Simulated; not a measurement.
# InCl3 monolayer in a perpendicular field, part 2 of 2

Wanted: the out-of-plane response of the InCl3 monolayer. A positive field points along +c.

Plane-wave DFT, PBE-D4, built-in PAW (the session's first sound run).

So far. Step 11 (Field on, atoms free, field -0.1 V/Å): The dipole is -0.0883 e·Å, and the gap on the mesh 3.867 eV. Step 12 (Response, atoms relaxed): The induced dipole is that of a conductor 4.42 Å thick.

## Step 13: With spin-orbit coupling, k-mesh 6×6×1

This step: plane-wave DFT, PBE, fully relativistic PAW with spin-orbit coupling.

Heavy atoms split their bands by spin-orbit coupling, so this run uses fully relativistic files and two-component states.

The input, input.yaml:

```yaml
crystal:
  lattice:
    - [6.4585852738, 0.0, 0.0]
    - [-3.2292926369, 5.5932989197, 0.0]
    - [0.0, 0.0, 20.9136848126]
  atoms:
    - { symbol: Cl, position: [0.6471219803, 0.0, 0.4303402332] }
    - { symbol: Cl, position: [0.0, 0.6471219803, 0.4303402332] }
    - { symbol: Cl, position: [0.3528780197, 0.3528780197, 0.4303402332] }
    - { symbol: In, position: [0.3333333333, 0.6666666667, 0.5] }
    - { symbol: In, position: [0.6666666667, 0.3333333333, 0.5] }
    - { symbol: Cl, position: [0.3528780197, 0.0, 0.5696597668] }
    - { symbol: Cl, position: [0.0, 0.3528780197, 0.5696597668] }
    - { symbol: Cl, position: [0.6471219803, 0.6471219803, 0.5696597668] }
kpoints:
  mp_grid: { grid: [6, 6, 1] }
  band_path: { path: [[0, 0, 0], [0.12, 0, 0]], npoints: 24 }
hamiltonian:
  xc: pbe
  pseudopotentials: { kind: paw_fr }
magnetization:
  noncollinear: true
  spin_orbit: true
scf:
  occupations: { method: fermi_dirac, width: 0.02585 }
  convergence: { dr2_threshold: 1.0e-09 }
efield:
  axis: 3
  dipole_correction: true
  ramp_position: 0.97
  ramp_width: 0.06
  amplitude: 0
output:
  write_potential: true
  write_density: true
  volumetric_format: npy
```

On the command line:

```bash
$ dft run input.yaml --threads 4 --pin off --max-ram 6144MiB --backend cpu --events-out ev --progress --plain --runs-dir out
```

The job ended after 75 s (4 threads of Intel Xeon 6975P-C (Granite Rapids), shared host; peak memory 4.4 GiB).

Numbers from this step:

- gap on the k-mesh: 3.844 eV
- dipole along the normal: 2.03e-5 e·Å
- gap along the path: 3.844 eV
- smallest direct gap along the path: 3.844 eV
- ionisation energy, upper face: 8.141 eV
- electron affinity, upper face: 4.297 eV
- gap, the smaller of path and mesh: 3.844 eV

Electronic bands along the path, in eV, zero at the Fermi level of the run, which the smearing sets inside the gap:

| point | band 65 | band 66 | band 67 | band 68 | band 69 | band 70 | band 71 | band 72 |
| --- | --- | --- | --- | --- | --- | --- | --- | --- |
| Γ | -2.02 | -2.02 | -1.95 | -1.95 | 1.89 | 1.89 | 2.35 | 2.35 |
| halfway | -2.01 | -2.01 | -1.96 | -1.96 | 1.91 | 1.91 | 2.34 | 2.34 |
| end | -2.01 | -2.01 | -1.97 | -1.97 | 1.97 | 1.97 | 2.34 | 2.34 |

The gap is 3.84 eV, with the valence edge 8.14 eV and the conduction edge 4.30 eV under the upper vacuum level.

## Step 14: With spin-orbit coupling, k-mesh 6×6×1, field 0.2 V/Å

The same in a field along the normal.

input.yaml, as its differences from that of step 13:

```diff
@@ -31,3 +31,3 @@
   ramp_width: 0.06
-  amplitude: 0
+  amplitude: 0.2
 output:
```

Elapsed: 80 s, on 4 threads; peak memory 4.4 GiB; 5.2 min of CPU time.

This step gave:

```yaml
gap_on_the_k_mesh: 3.818 eV
dipole_along_the_normal: 0.1605 e·Å
gap_along_the_path: 3.818 eV
smallest_direct_gap_along_the_path: 3.818 eV
gap_the_smaller_of_path_and_mesh: 3.818 eV
```

The dipole is 0.161 e·Å, and the gap 3.818 eV.

## Step 15: Varying the input

This step: plane-wave DFT, PBE-D4, built-in PAW.

An input spoilt on purpose, to show how the run answers: it repeats the earlier run at 0.03 V/Å with efield.axis from 3 to 0, and scf.max_iter set to 75.

input.yaml, the sections that differ from step 14:

```yaml
kpoints:
  mp_grid: { grid: [12, 12, 1] }
  band_path:
    path: [[0, 0, 0], [0.5, 0, 0], [0.33333333, 0.33333333, 0], [0, 0, 0]]
    npoints: 16
hamiltonian:
  xc: pbe
  dispersion: d4
scf:
  occupations: { method: fermi_dirac, width: 0.02585 }
  convergence: { dr2_threshold: 1.0e-10 }
  max_iter: 75
efield:
  axis: 0
  dipole_correction: true
  ramp_position: 0.97
  ramp_width: 0.06
  amplitude: 0.03
# crystal, output: as in step 14
# magnetization: removed
```

Wall time 0.02 s (4 threads); peak memory 0.057 GiB.

The input was rejected at the start.

The program's message: “Error: invalid value for `efield.axis`: must be in [1, 3]; got 0”

The fault put into the input: an axis of 0, outside the range 1 to 3.

## Step 16: The same run with other settings

This step: plane-wave DFT, PBE-D4, built-in PAW, but for the change named below.

Another changed input: it repeats the earlier run at 0.03 V/Å with hamiltonian.xc from pbe to rpbe and scf.convergence.dr2_threshold from 1e-10 to 1e-11.

input.yaml, as its differences from that of step 15:

```diff
@@ -20,3 +20,3 @@
 hamiltonian:
-  xc: pbe
+  xc: rpbe
   dispersion: d4
@@ -24,6 +24,5 @@
   occupations: { method: fermi_dirac, width: 0.02585 }
-  convergence: { dr2_threshold: 1.0e-10 }
-  max_iter: 75
+  convergence: { dr2_threshold: 1.0e-11 }
 efield:
-  axis: 0
+  axis: 3
   dipole_correction: true
```

Elapsed: 20 s, on 4 threads; peak memory 1.6 GiB.

Numbers from this step:

```
gap on the k-mesh                  : 3.963 eV
dipole along the normal            : 0.02398 e·Å
gap along the path                 : 3.961 eV
smallest direct gap along the path : 3.980 eV
gap, the smaller of path and mesh  : 3.961 eV
```

The electronic bands at the labelled points (eV, zero at the Fermi level of the run, which the smearing sets inside the gap):

| point | band 31 | band 32 | band 33 | band 34 | band 35 | band 36 | band 37 | band 38 |
| --- | --- | --- | --- | --- | --- | --- | --- | --- |
| Γ | -2.15 | -2.15 | -2.04 | -2.04 | 1.94 | 2.37 | 4.73 | 5.59 |
| halfway | -2.27 | -2.21 | -2.11 | -2.08 | 2.19 | 2.34 | 5.21 | 5.54 |
| M | -2.27 | -2.25 | -2.17 | -2.05 | 2.20 | 2.42 | 5.38 | 5.66 |
| halfway | -2.32 | -2.15 | -2.14 | -2.03 | 2.22 | 2.36 | 5.36 | 5.38 |
| K | -2.36 | -2.14 | -2.04 | -2.04 | 2.28 | 2.28 | 5.28 | 5.28 |
| halfway | -2.29 | -2.19 | -2.15 | -2.03 | 2.23 | 2.32 | 5.22 | 5.61 |
| Γ | -2.15 | -2.15 | -2.04 | -2.04 | 1.94 | 2.37 | 4.73 | 5.59 |

| quantity | this run | earlier run | difference |
| --- | --- | --- | --- |
| dipole along the normal (e·Å) | 0.02398 | 0.02408 | -9.3e-5 |
| gap along the path (eV) | 3.961 | 3.855 | 0.11 |
| smallest direct gap along the path (eV) | 3.980 | 3.875 | 0.11 |
| gap on the k-mesh (eV) | 3.963 | 3.857 | 0.11 |

What moves beyond 0.01 in its unit (for the dipole 0.5 % and 5e-5 e·Å): gap on the k-mesh (+0.106 eV), gap along the path (+0.106 eV) and smallest direct gap along the path (+0.106 eV).

## Step 17: Results

```json
{"gap without field": "3.86 eV", "ionisation energy, upper face": "8.16 eV", "electron affinity, upper face": "4.30 eV", "equivalent conductor thickness, atoms held": "4.02 Å", "equivalent conductor thickness, atoms relaxed": "4.42 Å"}
```

In words: The induced dipole equals that of a perfect conductor 4.02 Å thick, while the outer atoms lie 2.91 Å apart; an out-of-plane ε follows only once a thickness t is chosen, by 1 − 1/ε = 4.02 Å / t. The gap goes from 3.86 eV to 3.83 eV at -0.25 V/Å. Letting the atoms follow the field adds 0.40 Å to the equivalent conductor thickness: the ionic part of the response. Semilocal functionals give gaps that are too small, and excitons are not included. The field series itself is without spin-orbit coupling.

[Logs are printed without paths, hosts, clocks, repeated set-up lines and the standing remarks that a program may print on its own settings, such as how far it seeks lower states.]

[Hosts, paths, dates, database ids (printed as entryN), source tags and the programs' standing remarks are cut or masked in the printed files.]

[Maps of the electrostatic potential energy from the program leave out the sawtooth potential of an applied field or a dipole correction, so their vacuum need not be flat; planar profiles and work functions include it.]
